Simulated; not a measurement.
Entries from a set of simulations; values are calculated unless marked as measured.

**ScAlB4 (built on the sites of a database entry of ScB2): from the cell to its phonons**

It takes space group F-43m (No. 216, cubic). The conventional cell has a = 5.989 Å, b = 5.989 Å, c = 5.989 Å, α = 90.00°, β = 90.00°, γ = 90.00°. Nearest to Sc lie 12 B at 2.52 Å and 4 Al at 2.59 Å. Nearest to Al lie 12 B at 2.46 Å and 4 Sc at 2.59 Å. Nearest to B lie 6 B at 1.80 to 2.43 Å and 3 Al at 2.46 Å and 3 Sc at 2.52 Å. Farther neighbours are not listed.

```
Sc Al B
1.0
     0.00000    2.99454    2.99454
     2.99454    0.00000    2.99454
     2.99454    2.99454    0.00000
Sc Al B
1 1 4
Direct
  0.25000 0.25000 0.25000
  0.00000 0.00000 0.00000
  0.64356 0.64356 0.64356
  0.06931 0.64356 0.64356
  0.64356 0.06931 0.64356
  0.64356 0.64356 0.06931
```

```
method                                                  : DFT LDA, scalar-relativistic, plane waves, PAW
program                                                 : unnamed code
settings of one run                                     : cutoff 420 eV, 12×12×12 k-mesh, 4×4×4 q-mesh, Methfessel-Paxton occupations, smearing width 0.2 eV
cost                                                    : 5 runs, 22 min in all on 8 threads of Arm Neoverse N1, shared host (the runs of this entry)
notes                                                   : The structure was built from a prototype and need not be the compound’s stable phase. The program’s warnings: phonon interpolation lacks quadrupole term and vibrations at or below zero. With no gap, or one that is small against the smearing, the frequencies hang on the k mesh and the smearing, most of all near Kohn anomalies. The starting cell was built on a prototype and not taken from a measurement, so the phase need not exist. These are harmonic frequencies at zero temperature: anharmonic shifts, linewidths and thermal expansion are left out.
space group after relaxation (within 0.01 Å)            : F-43m
volume per atom                                         : 8.95 Å³
electronic character                                    : no gap on this mesh
highest optical mode at the zone centre (no LO-TO term) : 661 cm⁻¹
lowest optical zone-centre mode                         : 239 cm⁻¹
lowest mode on the q mesh (acoustic modes at Γ apart)   : -322 cm⁻¹
highest frequency on the path or at a solved wavevector : 744 cm⁻¹
imaginary modes on the 4×4×4 q mesh                     : yes
```

Modes are clearly imaginary (beyond 10i cm⁻¹) at 6 of the 8 irreducible wavevectors, most at q = (0.25, -0.5, -0.25) (322.1i cm⁻¹), so this structure is not a minimum of the energy. The optical modes at Γ span 239 to 661 cm⁻¹.

[Logs are printed without paths, hosts, clocks, repeated set-up lines and the standing remarks that a program may print on its own settings, such as how far it seeks lower states.]

[Hosts, paths, dates, database ids (printed as entryN), source tags and the programs' standing remarks are cut or masked in the printed files.]
